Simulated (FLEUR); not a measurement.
# Magnetic state of Co3Sn2S2 from several starts, part 2 of 3

Wanted: the moments of Co3Sn2S2 and the energy of each order that was tried.

FLEUR MaX-R8.1; LDA (VWN); all-electron FLAPW, Dirac cores, scalar-relativistic bands.

So far, largest spin moment in the muffin-tin sphere (μB): step 2 (start 1: ferro +++) 0.261.

### Step 3. Start 2: ferri ++-

An opposed order shows whether neighbours prefer unlike signs.

Contents of inp.xml:

```
<?xml version="1.0" encoding="UTF-8" standalone="no"?>
<fleurInput fleurInputVersion="0.39">
   <comment>
      Co3Sn2S2
   </comment>
   <calculationSetup>
      <cutoffs Kmax="4.4" Gmax="13.2" GmaxXC="13.2" numbands="0"/>
      <scfLoop itmax="90" minDistance="0.00002" maxIterBroyd="15" imix="Anderson" alpha="0.05" precondParam="0.0" spinf="2.0" sdNocoIR="T"/>
      <coreElectrons ctail="T" frcor="F" kcrel="0" coretail_lmax="0"/>
      <xcFunctional name="vwn" relativisticCorrections="F"/>
      <magnetism jspins="2"/>
      <soc l_soc="F" theta="0.0" phi="0.0" spav="F"/>
      <expertModes spex="0" secvar="F"/>
      <geometryOptimization l_f="F" forcealpha="1.0" forcemix="BFGS" epsdisp="0.00001" epsforce="0.00001"/>
      <ldaU l_linMix="F" mixParam="0.05" spinf="1.0"/>
   </calculationSetup>
   <cell>
      <bzIntegration valenceElectrons="91.0" mode="hist" fermiSmearingEnergy="0.00183747">
         <kPointListSelection listName="default-1"/>
         <xi:include xmlns:xi="http://www.w3.org/2001/XInclude" href="kpts.xml"> </xi:include>
      </bzIntegration>
      <xi:include xmlns:xi="http://www.w3.org/2001/XInclude" href="sym.xml"> </xi:include>
      <bulkLattice scale="1.0">
         <bravaisMatrix>
            <row-1>    5.0619999213542934     2.9225470171889110     8.2690635760435764</row-1>
            <row-2>   -5.0619999213353966     2.9225470171700136     8.2690635760246796</row-2>
            <row-3>    0.0000000000000000    -5.8450940345101028     8.2690635760057827</row-3>
         </bravaisMatrix>
      </bulkLattice>
   </cell>
   <atomSpecies>
      <species name="Cobalt (Co2.000" element="Co" atomicNumber="27">
         <mtSphere radius="2.42" gridPoints="801" logIncrement="0.015"/>
         <atomicCutoffs lmax="10" lnonsphr="8"/>
         <electronConfig flipSpins="F">
            <coreConfig>(1s1/2) (2s1/2) (2p1/2) (2p3/2)</coreConfig>
            <valenceConfig>(3s1/2) (3p1/2) (3p3/2) (4s1/2) (3d3/2) (3d5/2)</valenceConfig>
            <stateOccupation state="(3d3/2)" spinUp="1.5" spinDown="1.3"/>
            <stateOccupation state="(3d5/2)" spinUp="3.0" spinDown="1.2"/>
         </electronConfig>
         <energyParameters s="4" p="4" d="3" f="4"/>
         <lo type="SCLO" l="0" n="3" eDeriv="0"/>
         <lo type="SCLO" l="1" n="3" eDeriv="0"/>
      </species>
      <species name="Cobalt (Co-2.000" element="Co" atomicNumber="27">
         <mtSphere radius="2.42" gridPoints="801" logIncrement="0.015"/>
         <atomicCutoffs lmax="10" lnonsphr="8"/>
         <electronConfig flipSpins="F">
            <coreConfig>(1s1/2) (2s1/2) (2p1/2) (2p3/2)</coreConfig>
            <valenceConfig>(3s1/2) (3p1/2) (3p3/2) (4s1/2) (3d3/2) (3d5/2)</valenceConfig>
            <stateOccupation state="(3d3/2)" spinUp="1.3" spinDown="1.5"/>
            <stateOccupation state="(3d5/2)" spinUp="1.2" spinDown="3.0"/>
         </electronConfig>
         <energyParameters s="4" p="4" d="3" f="4"/>
         <lo type="SCLO" l="0" n="3" eDeriv="0"/>
         <lo type="SCLO" l="1" n="3" eDeriv="0"/>
      </species>
      <species name="Tin (Sn)" element="Sn" atomicNumber="50">
         <mtSphere radius="2.51" gridPoints="829" logIncrement="0.016"/>
         <atomicCutoffs lmax="10" lnonsphr="8"/>
         <electronConfig flipSpins="F">
            <coreConfig>(1s1/2) (2s1/2) (2p1/2) (2p3/2) (3s1/2) (3p1/2) (3p3/2) (4s1/2) (3d3/2) (3d5/2) (4p1/2) (4p3/2)</coreConfig>
            <valenceConfig>(5s1/2) (4d3/2) (4d5/2) (5p1/2) (5p3/2)</valenceConfig>
            <stateOccupation state="(5p1/2)" spinUp="0.333333" spinDown="0.333333"/>
            <stateOccupation state="(5p3/2)" spinUp="0.666667" spinDown="0.666667"/>
         </electronConfig>
         <energyParameters s="5" p="5" d="5" f="4"/>
         <lo type="SCLO" l="2" n="4" eDeriv="0"/>
      </species>
      <species name="Sulfur (S)" element="S" atomicNumber="16">
         <mtSphere radius="1.58" gridPoints="523" logIncrement="0.022"/>
         <atomicCutoffs lmax="6" lnonsphr="4"/>
         <electronConfig flipSpins="F">
            <coreConfig>(1s1/2) (2s1/2) (2p1/2) (2p3/2)</coreConfig>
            <valenceConfig>(3s1/2) (3p1/2) (3p3/2)</valenceConfig>
            <stateOccupation state="(3p1/2)" spinUp="0.666667" spinDown="0.666667"/>
            <stateOccupation state="(3p3/2)" spinUp="1.333333" spinDown="1.333333"/>
         </electronConfig>
         <energyParameters s="3" p="3" d="3" f="4"/>
      </species>
   </atomSpecies>
   <atomGroups>
      <atomGroup species="Cobalt (Co2.000">
         <relPos label="                   1">.0000000000 .0000000000 1.000/2.000</relPos>
         <relPos label="                   2">1.000/2.000 .0000000000 .0000000000</relPos>
         <force calculate="T" relaxXYZ="TTT"/>
      </atomGroup>
      <atomGroup species="Cobalt (Co-2.000">
         <relPos label="                   3">.0000000000 1.000/2.000 .0000000000</relPos>
         <force calculate="T" relaxXYZ="TTT"/>
      </atomGroup>
      <atomGroup species="Tin (Sn)">
         <relPos label="                   4">1.000/2.000 1.000/2.000 1.000/2.000</relPos>
         <force calculate="T" relaxXYZ="TTT"/>
      </atomGroup>
      <atomGroup species="Tin (Sn)">
         <relPos label="                   5">.0000000000 .0000000000 .0000000000</relPos>
         <force calculate="T" relaxXYZ="TTT"/>
      </atomGroup>
      <atomGroup species="Sulfur (S)">
         <relPos label="                   6">.2830000000 .2830000000 .2830000000</relPos>
         <relPos label="                   7">-.2830000000 -.2830000000 -.2830000000</relPos>
         <force calculate="T" relaxXYZ="TTT"/>
      </atomGroup>
   </atomGroups>
   <output dos="F" band="F" slice="F">
      <bandDOS minEnergy="-.5*Htr" maxEnergy="0.5*Htr" sigma="0.015" storeEVData="T"/>
      <plotting iplot="0" polar="F">
         <plot TwoD="T" vec1="  1.0  0.0  0.0" vec2="  0.0  1.0  0.0" vec3="  0.0  0.0  1.0" zero="  0.0  0.0  0.0" file="plot"/>
      </plotting>
      <moessbauerParams electricFieldGradient="F" isomerShift="F" coreHyperfine="F" valenceHyperfine="F"/>
   </output>
</fleurInput>
```

Contents of crystal.txt:

```
Co3Sn2S2
&input film=F cartesian=F /
2.67869500001  1.54654527931  4.37580000001
-2.67869500000  1.54654527930  4.37580000000
0.00000000000  -3.09309055869  4.37579999999
1.8897261246
1.0 1.0 1.0

7
27 0.00000000000  0.00000000000  0.50000000000 : 2.000
27 0.50000000000  0.00000000000  0.00000000000 : 2.000
27 0.00000000000  0.50000000000  0.00000000000 : -2.000
50 0.50000000000  0.50000000000  0.50000000000
50 0.00000000000  0.00000000000  0.00000000000
16 0.28300000000  0.28300000000  0.28300000000
16 0.71700000000  0.71700000000  0.71700000000

&kpt div1=6 div2=6 div3=6 gamma=T /
```

On the command line:

```bash
$ OMP_NUM_THREADS=1 inpgen -f crystal.txt > inpgen.log  # inp.xml is then edited as shown
$ OMP_NUM_THREADS=1 mpirun -n 4 fleur_MPI > fleur.log
```

The program printed:

```text
[banner, memory and clock lines left out]
Welcome to FLEUR        (www.flapw.de)
      MaX-Release 8.1          (www.max-centre.eu)

 ========== k-point set info ==========
 Selected k-point list: default-1
 k-point list type: mesh
 6 x 6 x 6
 Number of k points: 68

 ------------Calculation Setup---------------------------
 Number of PE/node        :            4
 Number of OMP-threads    :            1
 k-points in parallel     :            4
 pe's per k-point         :            1
 No of k-point loops      :           17
 Eigenvalue solver        :       lapack
 Number of basis functions:         1137
 Approximate size of matrices (H+S) per k-point:         0.019 GB
 Iteration:     1   Distance:      27.98742153 me/bohr^3
 Iteration:     2   Distance:      23.94425301 me/bohr^3
 Iteration:     3   Distance:      18.05925050 me/bohr^3
 Iteration:     4   Distance:      15.84339931 me/bohr^3
 Iteration:     5   Distance:       7.09870373 me/bohr^3
 Iteration:     6   Distance:       6.95846531 me/bohr^3
 Iteration:     7   Distance:       5.62352739 me/bohr^3
 Iteration:     8   Distance:       4.20638389 me/bohr^3
 Iteration:     9   Distance:       3.20602751 me/bohr^3
 Iteration:    10   Distance:       2.98683214 me/bohr^3
[... 27 iterations left out ...]
 Iteration:    38   Distance:       0.00111024 me/bohr^3
 Iteration:    39   Distance:       0.00040446 me/bohr^3
 Iteration:    40   Distance:       0.00015196 me/bohr^3
 Iteration:    41   Distance:       0.00012437 me/bohr^3
 Iteration:    42   Distance:       0.00008038 me/bohr^3
 Iteration:    43   Distance:       0.00005829 me/bohr^3
 Iteration:    44   Distance:       0.00005726 me/bohr^3
 Iteration:    45   Distance:       0.00005543 me/bohr^3
 Iteration:    46   Distance:       0.00004018 me/bohr^3
 Iteration:    47   Distance:       0.00001849 me/bohr^3

 ********************************************************************
 Run finished successfully
 Stop message:
   all done
 ********************************************************************

--- out.xml (last complete iteration) ---
<iteration numberForCurrentRun="   47" overallNumber="   47">
         [... left out ...]
         <bandgap value="0.0061562458" units="eV"/>
         <sumValenceSingleParticleEnergies value="-49.6362341279" units="Htr"/>
         <FermiEnergy value="0.3553656802" units="Htr"/>
         <valenceDensity>
            <mtCharges spin="1">
               <mtCharge atomType="1" total="8.4431966" s="1.2149570" p="3.2769714" d="3.9196427" f="0.0240506"/>
               <mtCharge atomType="2" total="8.4431960" s="1.2149570" p="3.2769714" d="3.9196421" f="0.0240506"/>
               <mtCharge atomType="3" total="5.9849314" s="0.5470150" p="0.4345936" d="4.9823752" f="0.0169277"/>
               <mtCharge atomType="4" total="5.9692394" s="0.5408934" p="0.4283872" d="4.9797300" f="0.0163700"/>
               <mtCharge atomType="5" total="1.1938016" s="0.4563302" p="0.7132543" d="0.0229043" f="0.0011549"/>
            </mtCharges>
            <mtCharges spin="2">
               <mtCharge atomType="1" total="8.1820402" s="1.2146941" p="3.2804537" d="3.6556198" f="0.0237078"/>
               <mtCharge atomType="2" total="8.1820407" s="1.2146941" p="3.2804537" d="3.6556204" f="0.0237078"/>
               <mtCharge atomType="3" total="5.9879418" s="0.5346949" p="0.4483901" d="4.9838697" f="0.0170311"/>
               <mtCharge atomType="4" total="5.9768744" s="0.5354645" p="0.4393850" d="4.9814842" f="0.0167067"/>
               <mtCharge atomType="5" total="1.1879372" s="0.4566806" p="0.7068641" d="0.0230829" f="0.0011579"/>
            </mtCharges>
            <spinDependentCharge spin="1" total="45.8857540" interstitial="6.2143909" mtSpheres="39.6713632"/>
            <spinDependentCharge spin="2" total="45.1142460" interstitial="6.2274343" mtSpheres="38.8868117"/>
            <totalCharge value="91.0000000000"/>
         </valenceDensity>
         [... left out ...]
         <magneticMomentsInMTSpheres units="muBohr">
            <globalMagMoment atomType="1" vec="0.00000   0.00000   0.26116"/>
            <localMagMoment atomType="1" vec="0.00000   0.00000   0.26116"/>
            <globalMagMoment atomType="2" vec="0.00000   0.00000   0.26116"/>
            <localMagMoment atomType="2" vec="0.00000   0.00000   0.26116"/>
            <globalMagMoment atomType="3" vec="0.00000   0.00000  -0.00301"/>
            <localMagMoment atomType="3" vec="0.00000   0.00000  -0.00301"/>
            <globalMagMoment atomType="4" vec="0.00000   0.00000  -0.00763"/>
            <localMagMoment atomType="4" vec="0.00000   0.00000  -0.00763"/>
            <globalMagMoment atomType="5" vec="0.00000   0.00000   0.00586"/>
            <localMagMoment atomType="5" vec="0.00000   0.00000   0.00586"/>
         </magneticMomentsInMTSpheres>
         [... left out ...]
         <totalEnergy value="   -17317.3128876577" units="Htr">
            <sumOfEigenvalues value="   -10284.2837034362">
               <coreElectrons value="-10234.6474693083"/>
               <valenceElectrons value="-49.6362341279"/>
            </sumOfEigenvalues>
            <densityCoulombPotentialIntegral value="-27597.0368592869"/>
            <densityEffectivePotentialIntegral value="-28313.9552905968"/>
            <chargeDenXCDenIntegral value="-541.0907689769"/>
            <FockExchangeEnergyValence value="0.0000000000"/>
            <FockExchangeEnergyCore value="0.0000000000"/>
         [... left out ...]
            <tkbTimesEntropy value="0.0012653633"/>
            <freeEnergy value="-17317.3141530210"/>
            <extrapolationTo0K value="-17317.3135203394"/>
         </totalEnergy>
         <densityConvergence units="me/bohr^3">
            <chargeDensity spin="1" distance="0.0000071456"/>
            <chargeDensity spin="2" distance="0.0000148998"/>
            <overallChargeDensity distance="0.0000142952"/>
            <spinDensity distance="0.0000184871"/>
         </densityConvergence>
      </iteration>
```

Wall time 22 min (4 MPI ranks of Intel Xeon 6975P-C (Granite Rapids), shared host); peak memory 0.88 GiB.

Spin moment in the muffin-tin sphere by atom:

```tsv
atom	spin moment in the muffin-tin sphere (μB)
Co1	0.261
Co2	0.261
Co3	0.261
Sn4	-0.003
Sn5	-0.008
S6	0.006
S7	0.006
```

Numbers from this step:

```
free energy                                                       : -471228.1242 eV
program's band gap on this mesh (in a metal only a level spacing) : 0.006156 eV
magnetization                                                     : 0.7715 μB
final state                                                       : ferromagnetic
```

The typed pattern was not kept: a seeded moment turned or collapsed.

It lies level with the first start, and its largest moment is 0.261 μB against 0.261 μB.

### Step 4. Start 3: no spin polarisation

A spinless run gives the zero against which the gain from the moments is read.

inp.xml, as its differences from that of step 3:

```diff
@@ -10,3 +10,3 @@
       <xcFunctional name="vwn" relativisticCorrections="F"/>
-      <magnetism jspins="2"/>
+      <magnetism jspins="1"/>
       <soc l_soc="F" theta="0.0" phi="0.0" spav="F"/>
@@ -25,4 +25,4 @@
             <row-1>    5.0619999213542934     2.9225470171889110     8.2690635760435764</row-1>
-            <row-2>   -5.0619999213353966     2.9225470171700136     8.2690635760246796</row-2>
-            <row-3>    0.0000000000000000    -5.8450940345101028     8.2690635760057827</row-3>
+            <row-2>   -5.0619999213542934     2.9225470171889110     8.2690635760435764</row-2>
+            <row-3>    0.0000000000000000    -5.8450940344912050     8.2690635759868840</row-3>
          </bravaisMatrix>
@@ -31,3 +31,3 @@
    <atomSpecies>
-      <species name="Cobalt (Co2.000" element="Co" atomicNumber="27">
+      <species name="Cobalt (Co)" element="Co" atomicNumber="27">
          <mtSphere radius="2.42" gridPoints="801" logIncrement="0.015"/>
@@ -37,17 +37,4 @@
             <valenceConfig>(3s1/2) (3p1/2) (3p3/2) (4s1/2) (3d3/2) (3d5/2)</valenceConfig>
-            <stateOccupation state="(3d3/2)" spinUp="1.5" spinDown="1.3"/>
-            <stateOccupation state="(3d5/2)" spinUp="3.0" spinDown="1.2"/>
-         </electronConfig>
-         <energyParameters s="4" p="4" d="3" f="4"/>
-         <lo type="SCLO" l="0" n="3" eDeriv="0"/>
-         <lo type="SCLO" l="1" n="3" eDeriv="0"/>
-      </species>
-      <species name="Cobalt (Co-2.000" element="Co" atomicNumber="27">
-         <mtSphere radius="2.42" gridPoints="801" logIncrement="0.015"/>
-         <atomicCutoffs lmax="10" lnonsphr="8"/>
-         <electronConfig flipSpins="F">
-            <coreConfig>(1s1/2) (2s1/2) (2p1/2) (2p3/2)</coreConfig>
-            <valenceConfig>(3s1/2) (3p1/2) (3p3/2) (4s1/2) (3d3/2) (3d5/2)</valenceConfig>
-            <stateOccupation state="(3d3/2)" spinUp="1.3" spinDown="1.5"/>
-            <stateOccupation state="(3d5/2)" spinUp="1.2" spinDown="3.0"/>
+            <stateOccupation state="(3d3/2)" spinUp="1.400000" spinDown="1.400000"/>
+            <stateOccupation state="(3d5/2)" spinUp="2.100000" spinDown="2.100000"/>
          </electronConfig>
@@ -82,8 +69,5 @@
    <atomGroups>
-      <atomGroup species="Cobalt (Co2.000">
+      <atomGroup species="Cobalt (Co)">
          <relPos label="                   1">.0000000000 .0000000000 1.000/2.000</relPos>
          <relPos label="                   2">1.000/2.000 .0000000000 .0000000000</relPos>
-         <force calculate="T" relaxXYZ="TTT"/>
-      </atomGroup>
-      <atomGroup species="Cobalt (Co-2.000">
          <relPos label="                   3">.0000000000 1.000/2.000 .0000000000</relPos>
```

Contents of crystal.txt:

```
Co3Sn2S2
&input film=F cartesian=F /
2.67869500001  1.54654527931  4.37580000001
-2.67869500001  1.54654527931  4.37580000001
0.00000000000  -3.09309055868  4.37579999998
1.8897261246
1.0 1.0 1.0

7
27 0.00000000000  0.00000000000  0.50000000000
27 0.50000000000  0.00000000000  0.00000000000
27 0.00000000000  0.50000000000  0.00000000000
50 0.50000000000  0.50000000000  0.50000000000
50 0.00000000000  0.00000000000  0.00000000000
16 0.28300000000  0.28300000000  0.28300000000
16 0.71700000000  0.71700000000  0.71700000000

&kpt div1=6 div2=6 div3=6 gamma=T /
```

The program printed:

```text
[banner, memory and clock lines left out]
Welcome to FLEUR        (www.flapw.de)
      MaX-Release 8.1          (www.max-centre.eu)

 ========== k-point set info ==========
 Selected k-point list: default-1
 k-point list type: mesh
 6 x 6 x 6
 Number of k points: 32

 [... set-up left out ...]
 Iteration:     1   Distance:      28.98601067 me/bohr^3
 Iteration:     2   Distance:      18.45892653 me/bohr^3
 Iteration:     3   Distance:      13.61844717 me/bohr^3
 Iteration:     4   Distance:       9.06859399 me/bohr^3
 Iteration:     5   Distance:       4.93741946 me/bohr^3
[...]
<FermiEnergy value="0.3556696267" units="Htr"/>
         [... left out ...]
         <totalEnergy value="   -17317.3118872723" units="Htr">
            <sumOfEigenvalues value="   -10284.2828070715">
               <coreElectrons value="-10234.6564597654"/>
               <valenceElectrons value="-49.6263473061"/>
            </sumOfEigenvalues>
         [... left out ...]
            <freeEnergy value="-17317.3139019688"/>
            <extrapolationTo0K value="-17317.3128946206"/>
         </totalEnergy>
         <densityConvergence units="me/bohr^3">
            <chargeDensity spin="1" distance="0.0000073995"/>
         </densityConvergence>
      </iteration>
```

Elapsed: 2.2 min, on 4 MPI ranks; peak memory 0.5 GiB; 8.9 min of CPU time.

Numbers from this step:

```
free energy                                                       : -471228.1173 eV
program's band gap on this mesh (in a metal only a level spacing) : 0.001215 eV
final state                                                       : non-magnetic (no spin polarisation)
```

It lies 2.28 meV a seeded atom over the first start.

### Step 5. Ranking

Free energies are divided by the number of seeded atoms.

Orders:

```tsv
start	final state	typed order kept	energy over the lowest (meV a seeded atom)	largest sphere moment (μB)	net moment (μB a primitive cell)	mesh matched	CPU time (s)
ferro +++	ferromagnetic	yes	0	0.2612	0.7715	yes	1616
ferri ++-	ferromagnetic	no	0	0.2612	0.7715	yes	5139
no spin polarisation	non-magnetic	-	2.277	0	0	yes	536
```

(Continued in part 3 of 3.)

[Logs and program files are shortened in this print: banners, set-up blocks, solver, clock and traceback lines can be left out without a mark of their own.]

[Logs are printed without paths, hosts, clocks, repeated set-up lines and the standing remarks that a program may print on its own settings, such as how far it seeks lower states.]

[Hosts, paths, dates, database ids (printed as entryN), source tags and the programs' standing remarks are cut or masked in the printed files.]

[Where a cell is said to come from a database of computed structures, the database is the Materials Project.]
